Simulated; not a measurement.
# Au wire along [110], 5 atoms a period: bands by functional and under strain, part 2 of 3

Wanted: the relaxed geometry and the bands of the Au wire along [110], 5 atoms a period.

DFT PBE, plane waves, PAW; relaxation of a wire's period (the session's first sound run).

So far. Step 2 (Relaxation of atoms and period): The cell's length comes to 2.727 Å with spin left out. 1 contact a cell pass between under 1.1 and over 1.27 times the sum of covalent radii, so the wire has rearranged from the shape that names it.

### Step 3. The wire at its relaxed period

This step: DFT PBE, plane waves, PAW; channels and complex bands of a perfect wire.

At the relaxed period the Bloch states of the perfect wire are found at each energy: those that move forward count the open channels, and those that decay describe how a disturbance dies away inside the wire itself. An energy step of 0.035 eV is under the 0.039 eV that the program asks for its thermal average at 300 K.

input.yaml

```yaml
crystal:
  lattice:
    - [10.96, 0.0, 0.0]
    - [0.0, 11.212, 0.0]
    - [0.0, 0.0, 2.7273534186]
  atoms:
    - { symbol: Au, position: [0.624376115, 0.709711313, 0.0] }
    - { symbol: Au, position: [0.431381425, 0.441725703, 0.0] }
    - { symbol: Au, position: [0.401403128, 0.658587071, 0.5] }
    - { symbol: Au, position: [0.562423504, 0.261919216, 0.5] }
    - { symbol: Au, position: [0.670196851, 0.493723557, 0.5] }
kpoints:
  mp_grid: { grid: [1, 1, 30] }
  band_path: { path: ["Γ", Z], npoints: 50 }
scf:
  occupations: { method: fermi_dirac, width: 0.05 }
hamiltonian:
  xc: pbe
output:
  transmission:
    e_range: [-2, 2]
    de: 0.035
    kmesh: [1, 1]
    reduced_basis: true
    leads: [[0, 0]]
  dos: { e_range: [-5, 4] }
  write_potential: true
  write_density: true
  volumetric_format: npy
  elf: true
```

Started as:

```console
> dft run input.yaml --threads 8 --pin off --max-ram 16384MiB --backend cpu --events-out ev --progress --plain --runs-dir out
```

Numbers of over 12 decimals in the logs are rounded to 6 here.

The log of the run:

```text
[...]
Crystal: 5 atoms, lattice volume = 335.147 Å³
Basis set: ecut = 420 eV, 6569 PW (Γ)
Bands: 57, of which v1, the nominal top of the filled ones, is band 48 counted from 1 (47 counted from 0)
Symmetry: 2 space group operations
[...]
k-points: 16 of 30
[...]
SCF iter   1: F=—  HF=-65743.530142 eV  |F-HF|=—  |Δ(HF+E_count)|=         —  Δρ=2.38e-3  dr2=6.52e-2  ethr=1.77e-3  ⟨swp⟩=7.5  Hψ=3754  notcnv=0  defer=12
[...]
SCF iter   9: F=-65743.530222 eV  HF=-65743.530222 eV  |F-HF|=2.42e-9  |Δ(HF+E_count)|=  2.91e-10  Δρ=1.26e-6  dr2=4.95e-9  ethr=1.05e-10  ⟨swp⟩=4.6  Hψ=2104  notcnv=0
SCF 1 converged in 9 iterations: F = -65743.530222 eV  dr2 = 4.95e-9
[...]
NSCF: frozen V_eff on 51 k-points
transmission: 4 of 24 steps passed
transmission: 8 of 24 steps passed
[...]
transmission: 24 of 24 steps passed
WARN: The output density's exchange-correlation potential varies sharply where the density is thin. Do not read a vacuum level from v_tot or v_xc, or from such a field of the output density. On a cell that repeats whose density bears no net charge and no dipole along the vacuum's axis use v_es (v_loc + v_h of the components); under efield.dipole_correction with no amplitude use v_es + v_field, which holds any externa [...]
SCF converged after 9 iterations
Free energy (F): -65743.530222 eV
[...]
Internal energy: -65743.520128 eV  (E = F + TS)
E sigma→0 (E₀):  -65743.525175 eV
Entropy (-TS):   -0.010094 eV (-2.019 meV/atom)
Fermi energy:    1.275491 eV
[...]
--- Band table (eV; the first three rows and the last of 16) ---
  k-point 0: bands = [... 44 lower, -0.3247, -0.0803, -0.0162, 0.0709, 0.6915, 1.4572, 2.7472, 3.5540, ... 5 higher]
  k-point 1: bands = [... 44 lower, -0.3102, -0.1181, -0.0487, 0.0234, 0.7498, 1.4944, 2.8138, 3.6159, ... 5 higher]
  k-point 2: bands = [... 44 lower, -0.2441, -0.2160, -0.1288, -0.0621, 0.8908, 1.5991, 2.9997, 3.7931, ... 5 higher]
  k-point 15: bands = [... 44 lower, 0.1749, 3.0035, 3.1267, 3.7182, 3.9722, 4.9799, 5.4028, 6.3051, ... 5 higher]
--- Transmission ---
  basis      : 1081 plane waves across, 4 finite elements along
  points     : 1, standing for a mesh of 1 x 1
  filling    : by the input's occupations and mesh, since the crystals that have channels conduct as metals do. If one of these is a semiconductor, that mesh has misplaced its level
  energies   : 115 from -2.000000 to 1.990000 eV about the Fermi level, 0.035000 eV apart; the leads are filled to 0.000000 eV, and channels, transmission and decay are at -0.005000 eV
  crystal 0  : Au5, at the sites [0, 0], period 2.7274 Å: whole cells are its period
    offset         : up to 0.0000 Å between an atom of the period and one for which it stands
    filled         : 12.3 meV over the level at which it is neutral
    channels       : 4.000000e0 a spin
    conductance    : 2.5227e14 S/m² at 300 K; may be off by some 0.0 % by where its bands' edges are placed, 0.0 % from the distance to neutral
```

Run time: 46 s. Hardware: 8 threads of AMD EPYC 9R45, shared host; peak memory 3.7 GiB; 4.7 min of CPU time.

In the SCF lines HF is the Harris–Foulkes energy and dr2 the Hartree energy of the density residual, in eV; the loop may stop once dr2 is under the threshold and the program's other checks hold. Hψ counts applications of the Hamiltonian.

This step gave:

```yaml
energy_at_zero_smearing: -65743.5252 eV
channels_at_the_energy_nearest_the_fermi_level_one_spin: 4
conductance_of_the_lead_as_this_run_defines_it: 4.001 G₀
band_gap: 0 eV
```

The open channels of the lead, one spin by energy, zero at the Fermi level:

| energy (eV) | open channels of the lead, one spin |
| --- | --- |
| -2.00 | 7 |
| -1.90 | 8 |
| -1.79 | 5 |
| -1.69 | 7 |
| -1.58 | 7 |
| -1.48 | 7 |
| -1.37 | 6 |
| -1.23 | 5 |
| -1.12 | 4 |
| -1.02 | 3 |
| -0.92 | 3 |
| -0.81 | 3 |
| -0.70 | 3 |
| -0.60 | 3 |
| -0.49 | 4 |
| -0.39 | 4 |
| -0.28 | 4 |
| -0.18 | 4 |
| -0.07 | 4 |
| -0.01 | 4 |
| 0.07 | 4 |
| 0.17 | 4 |
| 0.28 | 5 |
| 0.38 | 5 |
| 0.48 | 5 |
| 0.59 | 5 |
| 0.69 | 5 |
| 0.80 | 5 |
| 0.91 | 5 |
| 1.01 | 5 |
| 1.11 | 5 |
| 1.22 | 5 |
| 1.36 | 5 |
| 1.47 | 5 |
| 1.57 | 6 |
| 1.68 | 6 |
| 1.78 | 5 |
| 1.89 | 6 |
| 1.99 | 6 |

The slowest values at each energy, most degenerate partners merged, listed up to 1.5 1/Å. Im kz of the slowest decaying states against energy, zero at the Fermi level:

| energy (eV) | decay 1 (Å⁻¹) | decay 2 (Å⁻¹) | decay 3 (Å⁻¹) | decay 4 (Å⁻¹) |
| --- | --- | --- | --- | --- |
| -2.000 | 0.0624 | 0.104 | 0.136 | 0.157 |
| -1.790 | 0.00605 | 0.0307 | 0.0915 | 0.152 |
| -1.615 | 0.0158 | 0.0825 | 0.191 | 0.192 |
| -1.405 | 0.0456 | 0.196 | 0.254 | 0.280 |
| -1.195 | 0.0326 | 0.120 | 0.148 | 0.173 |
| -0.985 | 0.121 | 0.158 | 0.187 | 0.209 |
| -0.810 | 0.120 | 0.215 | 0.238 | 0.246 |
| -0.600 | 0.0382 | 0.234 | 0.256 | 0.317 |
| -0.390 | 0.238 | 0.261 | 0.324 | 0.376 |
| -0.215 | 0.218 | 0.262 | 0.327 | 0.381 |
| -0.005 | 0.162 | 0.262 | 0.329 | 0.384 |
| 0.205 | 0.257 | 0.328 | 0.385 | 0.443 |
| 0.415 | 0.248 | 0.325 | 0.385 | 0.451 |
| 0.590 | 0.236 | 0.319 | 0.382 | 0.455 |
| 0.800 | 0.215 | 0.310 | 0.377 | 0.457 |
| 1.010 | 0.185 | 0.296 | 0.369 | 0.458 |
| 1.185 | 0.151 | 0.282 | 0.359 | 0.456 |
| 1.395 | 0.0806 | 0.261 | 0.345 | 0.452 |
| 1.605 | 0.234 | 0.328 | 0.446 | 0.602 |
| 1.815 | 0.00516 | 0.199 | 0.306 | 0.438 |

The electronic bands at the labelled points (eV, zero at the Fermi level):

| point | band 45 | band 46 | band 47 | band 48 | band 49 | band 50 | band 51 | band 52 |
| --- | --- | --- | --- | --- | --- | --- | --- | --- |
| Γ | -1.60 | -1.36 | -1.29 | -1.20 | -0.58 | 0.18 | 1.47 | 2.28 |
| halfway | -1.83 | -1.65 | -1.30 | -0.52 | 0.85 | 1.59 | 3.78 | 4.66 |
| Z | -1.10 | 1.73 | 1.85 | 2.44 | 2.70 | 3.70 | 4.13 | 5.03 |

Electrostatic potential energy in the ca plane at fractional y = 0.262, with atoms of Au within 0.2 Å of it. With pseudopotentials it is smooth inside the atoms' cores, unlike the true potential.

Ten even steps from '_' (-46 eV) to '@' (6 eV), each cell a mean:
```
@@@@@@@@@@@@@@@@@@@@@@@@@@@@
@@@@@@@@@@@@@@@@@@@@@@@@@@@@
@@@@@@@@@@@@@@@@@@@@@@@@@@@@
@@@@@@@@@@@@@@@@@@@@@@@@@@@@
@@@@@@@@@@@@@@@@@@@@@@@@@@@@
@@@@@@@@@@@@@@@@@@@@@@@@@@@@
@@@@@@@@@@@@@@@@@@@@@@@@@@@@
@@@@@@@@@@@@%%%%%%@@@@@@@@@@
@@@@%%%%**++==--==++**%%%%@@
%%%%##==..__________..==##%%
%%%%**--______________--**%%
@@%%%%**--..______..--**%%%%
@@@@@@%%%%##******##%%%%@@@@
@@@@@@@@@@@@@@@@@@@@@@@@@@@@
@@@@@@@@@@@@@@@@@@@@@@@@@@@@
@@@@@@@@@@@@@@@@@@@@@@@@@@@@
@@@@@@@@@@@@@@@@@@@@@@@@@@@@
@@@@@@@@@@@@@@@@@@@@@@@@@@@@
@@@@@@@@@@@@@@@@@@@@@@@@@@@@
@@@@@@@@@@@@@@@@@@@@@@@@@@@@
@@@@@@@@@@@@@@@@@@@@@@@@@@@@
@@@@@@@@@@@@@@@@@@@@@@@@@@@@
@@@@@@@@@@@@@@@@@@@@@@@@@@@@
@@@@@@@@@@@@@@@@@@@@@@@@@@@@
```
Columns run along c (2.7 Å; values clipped at the 3rd and 97th percentile), rows up along a (11.0 Å). Atoms in or near the plane, at fractional coordinates: Au at (0.50, 0.56).

Valence density in the ca plane at fractional y = 0.262, with atoms of Au within 0.2 Å of it. It is the smooth field of the valence electrons, not physical close to the nuclei.

Ten steps, logarithmic in the rise over the least value, from '_' (0 e/Å³) to '@' (14 e/Å³), each cell a mean:
```
____________________________
____________________________
____________________________
____________________________
____________________________
____________________________
____________________________
____......::::::::::......__
....::--==++******++==--::..
::::--++##%%@@@@@@%%##++--::
::--==**##@@@@@@@@@@##**==--
::::--==**##%%%%%%##**==--::
......::----======----::....
______..................____
____________________________
____________________________
____________________________
____________________________
____________________________
____________________________
____________________________
____________________________
____________________________
____________________________
```
Columns run along c (2.7 Å), rows up along a (11.0 Å). Atoms in or near the plane, at fractional coordinates: Au at (0.50, 0.56).

ELF in the ca plane at fractional y = 0.262, with atoms of Au within 0.2 Å of it. It is the smooth field of the valence electrons, not physical close to the nuclei.

Ten even steps from '_' (0.00) to '@' (0.75), each cell a mean:
```
____________________________
____________________________
____________________________
____________________________
____________________________
____________________________
____......::::::::::......__
..::::------======------::::
::----==++++******++++==----
----==++**##%%%%%%##**++==--
----==++##%%@@@@@@%%##++==--
------==**##########**==----
::::----====++++++====----::
......::::----------::::....
______..................____
____________________________
____________________________
____________________________
____________________________
____________________________
____________________________
____________________________
____________________________
____________________________
```
Columns run along c (2.7 Å), rows up along a (11.0 Å). Atoms in or near the plane, at fractional coordinates: Au at (0.50, 0.56).

By hand: the program gives 2.5227 × 10^14 S/m² over the cell's cross-section of 122.88 Å² = 1.229 × 10^-18 m², so one cell conducts 3.100 × 10^-4 S. Divided by G0 = 2e²/h = 7.748 × 10^-5 S this is 4.00 G0, a resistance of 3.23 kΩ.

At the computed energy nearest the Fermi level there are 4 channels a spin, and the thermal average gives 4.00 G₀.

### Step 4. Levels at the same atoms, level LDA, cutoff 420 eV

This step: DFT LDA, plane waves, PAW; bands of a perfect wire at the PBE geometry.

The atoms stay at the PBE geometry and the functional changes. At fixed atoms LDA and the gradient-corrected functionals usually give like bands; this run checks that. Against the first PBE run of this kind, the mesh along the wire has 22 points against 30.

input.yaml, the sections that differ from step 3:

```yaml
kpoints:
  mp_grid: { grid: [1, 1, 22] }
  band_path: { path: ["Γ", Z], npoints: 50 }
hamiltonian:
  xc: lda
# crystal, scf: as in step 3
# output: removed
```

The log of the run:

```text
[...]
Crystal: 5 atoms, lattice volume = 335.147 Å³
Basis set: ecut = 420 eV, 6569 PW (Γ)
Bands: 57, of which v1, the nominal top of the filled ones, is band 48 counted from 1 (47 counted from 0)
Symmetry: 2 space group operations
[...]
k-points: 12 of 22
[...]
SCF iter   1: F=—  HF=-64319.840204 eV  |F-HF|=—  |Δ(HF+E_count)|=         —  Δρ=4.40e-3  dr2=8.36e-2  ethr=1.77e-3  ⟨swp⟩=7.8  Hψ=2861  notcnv=0  defer=13
[...]
SCF iter   8: F=-64319.827438 eV  HF=-64319.827438 eV  |F-HF|=3.17e-8  |Δ(HF+E_count)|=   2.27e-8  Δρ=3.67e-6  dr2=9.36e-8  ethr=1.05e-10  ⟨swp⟩=12.1  Hψ=2931  notcnv=0
SCF 1 converged in 8 iterations: F = -64319.827438 eV  dr2 = 9.36e-8
[...]
SCF converged after 8 iterations
Free energy (F): -64319.827438 eV
[...]
Internal energy: -64319.815474 eV  (E = F + TS)
E sigma→0 (E₀):  -64319.821456 eV
Entropy (-TS):   -0.011964 eV (-2.393 meV/atom)
Fermi energy:    0.859856 eV
[...]
--- Band table (eV; the first three rows and the last of 12) ---
  k-point 0: bands = [... 44 lower, -0.6295, -0.3977, -0.3308, -0.2460, 0.2969, 1.0537, 2.3745, 3.1679, ... 5 higher]
  k-point 1: bands = [... 44 lower, -0.6405, -0.4690, -0.3924, -0.3310, 0.4042, 1.1228, 2.5000, 3.2829, ... 5 higher]
  k-point 2: bands = [... 44 lower, -0.6418, -0.5807, -0.5297, -0.3952, 0.6331, 1.3082, 2.8325, 3.6006, ... 5 higher]
  k-point 11: bands = [... 44 lower, -0.1592, 2.6184, 2.7433, 3.3071, 3.5650, 4.5701, 4.9858, 5.8833, ... 5 higher]
```

Elapsed: 3.3 s, on 8 threads; peak memory 1.4 GiB; 24 s of CPU time.

This step gave:

| Item | Value |
| --- | --- |
| energy at zero smearing | -64319.8215 eV |

The electronic bands at the labelled points (eV, zero at the Fermi level):

| point | band 45 | band 46 | band 47 | band 48 | band 49 | band 50 | band 51 | band 52 |
| --- | --- | --- | --- | --- | --- | --- | --- | --- |
| Γ | -1.49 | -1.26 | -1.19 | -1.11 | -0.56 | 0.19 | 1.51 | 2.31 |
| halfway | -1.74 | -1.56 | -1.24 | -0.48 | 0.87 | 1.60 | 3.88 | 4.69 |
| Z | -1.02 | 1.76 | 1.88 | 2.45 | 2.71 | 3.71 | 4.13 | 5.02 |

Bands cross the Fermi level, as under PBE at the relaxed period.

### Step 5. Levels at the same atoms, level PBEsol, cutoff 420 eV

This step: DFT PBEsol, plane waves, PAW; bands of a perfect wire at the PBE geometry.

The atoms stay at the PBE geometry and the functional changes. At fixed atoms LDA and the gradient-corrected functionals usually give like bands; this run checks that. Against the first PBE run of this kind, the mesh along the wire has 22 points against 30.

Changes to input.yaml since step 4:

```diff
@@ -17,2 +17,2 @@
 hamiltonian:
-  xc: lda
+  xc: pbesol
```

The log of the run:

```text
[...]
Crystal: 5 atoms, lattice volume = 335.147 Å³
Basis set: ecut = 420 eV, 6569 PW (Γ)
Bands: 57, of which v1, the nominal top of the filled ones, is band 48 counted from 1 (47 counted from 0)
Symmetry: 2 space group operations
[...]
k-points: 12 of 22
[...]
--- Band table (eV; the first three rows and the last of 12) ---
  k-point 0: bands = [... 44 lower, -0.3916, -0.1583, -0.0916, -0.0037, 0.5736, 1.3378, 2.6388, 3.4348, ... 5 higher]
  k-point 1: bands = [... 44 lower, -0.3838, -0.2290, -0.1516, -0.0873, 0.6796, 1.4069, 2.7638, 3.5494, ... 5 higher]
  k-point 2: bands = [... 44 lower, -0.4014, -0.3358, -0.2849, -0.1385, 0.9084, 1.5925, 3.0948, 3.8663, ... 5 higher]
  k-point 11: bands = [... 44 lower, 0.0873, 2.8747, 3.0026, 3.5584, 3.8234, 4.8462, 5.2862, 6.1830, ... 5 higher]
[key lines of the parts left out:]
SCF converged after 9 iterations
Free energy (F): -65031.263510 eV
Fermi energy:    1.134682 eV
```

Wall time 3.3 s (8 threads); peak memory 1.4 GiB; 24 s of CPU time.

Electronic bands along the path, in eV, zero at the Fermi level:

| point | band 45 | band 46 | band 47 | band 48 | band 49 | band 50 | band 51 | band 52 |
| --- | --- | --- | --- | --- | --- | --- | --- | --- |
| Γ | -1.53 | -1.29 | -1.23 | -1.14 | -0.56 | 0.20 | 1.50 | 2.30 |
| halfway | -1.78 | -1.59 | -1.26 | -0.49 | 0.88 | 1.62 | 3.86 | 4.68 |
| Z | -1.05 | 1.74 | 1.87 | 2.42 | 2.69 | 3.71 | 4.15 | 5.05 |

Bands cross the Fermi level, as under PBE at the relaxed period.

### Step 6. Another level of theory, level r2SCAN, cutoff 500 eV

This step: DFT r2SCAN, plane waves, PAW; bands of a perfect wire at the PBE geometry.

The atoms stay at the PBE geometry and the functional changes. r2SCAN also reads the kinetic-energy density; it often gives larger moments and wider gaps than PBE, at a higher cost. Against the first PBE run of this kind, the cutoff is 500 eV against 420 and the mesh along the wire has 22 points against 30.

Changes to input.yaml since step 5:

```diff
@@ -17,2 +17,2 @@
 hamiltonian:
-  xc: pbesol
+  xc: r2scan
```

The log of the run:

```text
[...]
Crystal: 5 atoms, lattice volume = 335.147 Å³
Basis set: ecut = 500 eV, 8407 PW (Γ), exchange–correlation on 320×360×80 points (64 copies of the dense FFT grid, shifted against one another)
Bands: 57, of which v1, the nominal top of the filled ones, is band 48 counted from 1 (47 counted from 0)
Symmetry: 2 space group operations
[...]
k-points: 12 of 22
[...]
--- Band table (eV; the first three rows and the last of 12) ---
  k-point 0: bands = [... 44 lower, -0.5316, -0.3215, -0.2531, -0.1473, 0.6226, 1.4400, 2.8519, 3.6870, ... 5 higher]
  k-point 1: bands = [... 44 lower, -0.4694, -0.3886, -0.3057, -0.2230, 0.7224, 1.5090, 2.9739, 3.8015, ... 5 higher]
  k-point 2: bands = [... 44 lower, -0.5597, -0.4825, -0.4185, -0.2184, 0.9512, 1.6971, 3.3017, 4.1205, ... 5 higher]
  k-point 11: bands = [... 44 lower, -0.0231, 3.0757, 3.1907, 3.8422, 4.0921, 5.1167, 5.5305, 6.4938, ... 5 higher]
[key lines of the parts left out:]
SCF converged after 9 iterations
Free energy (F): -65813.785333 eV
Fermi energy:    1.191737 eV
```

It took 6 s on 8 threads; peak memory 2 GiB.

Bands cross the Fermi level, as under PBE at the relaxed period.

(Continued in part 3 of 3.)

[Logs are printed without paths, hosts, clocks, repeated set-up lines and the standing remarks that a program may print on its own settings, such as how far it seeks lower states.]

[Hosts, paths, dates, database ids (printed as entryN), source tags and the programs' standing remarks are cut or masked in the printed files.]
